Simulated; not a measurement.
Records of electronic-structure calculations.

```cif
data_nbrhc2
_symmetry_space_group_name_H-M 'R-3m:H'
_symmetry_Int_Tables_number 166
_cell_length_a 3.2252
_cell_length_b 3.2252
_cell_length_c 13.6726
_cell_angle_alpha 90.000
_cell_angle_beta 90.000
_cell_angle_gamma 120.000
_cell_volume 123.16
loop_
_atom_site_label
_atom_site_type_symbol
_atom_site_symmetry_multiplicity
_atom_site_Wyckoff_symbol
_atom_site_fract_x
_atom_site_fract_y
_atom_site_fract_z
_atom_site_occupancy
Rh1 Rh 3 b 0.66667 0.33333 0.83333 1
Nb1 Nb 3 a 0.00000 0.00000 0.00000 1
C1 C 6 c 0.33333 0.66667 0.91226 1
_calc_subject 'NbRhC2, from a guessed structure to a relaxed one'
_calc_method 'DFT, PBEsol, plane-wave PAW, default files, scalar-relativistic, no spin, cell and ions relaxed at zero pressure (and 1 further level or step)'
_calc_program 'unnamed code'
_calc_settings_of_one_run 'cutoff 420 eV, 10×10×10 k-mesh, Fermi-Dirac occupations, smearing width 0.05 eV'
_calc_cost '2 runs, 9.1 s in all on 4 threads of Intel Xeon 6975P-C (Granite Rapids), shared host (the runs of this entry)'
_calc_notes 'Bands cross the Fermi level, so it is a metal or semimetal at this level. The runs have no spin, and magnetism wasn’t tested.'
_calc_space_group_relaxed 'R-3m'
_calc_conventional_cell 'a = 3.225, b = 3.225, c = 13.673 Å; α = 90.0°, β = 90.0°, γ = 120.0°'
_calc_volume_per_atom '10.26 Å³ (guess 10.10)'
```

[Logs are printed without paths, hosts, clocks, repeated set-up lines and the standing remarks that a program may print on its own settings, such as how far it seeks lower states.]

[Hosts, paths, dates, database ids (printed as entryN), source tags and the programs' standing remarks are cut or masked in the printed files.]
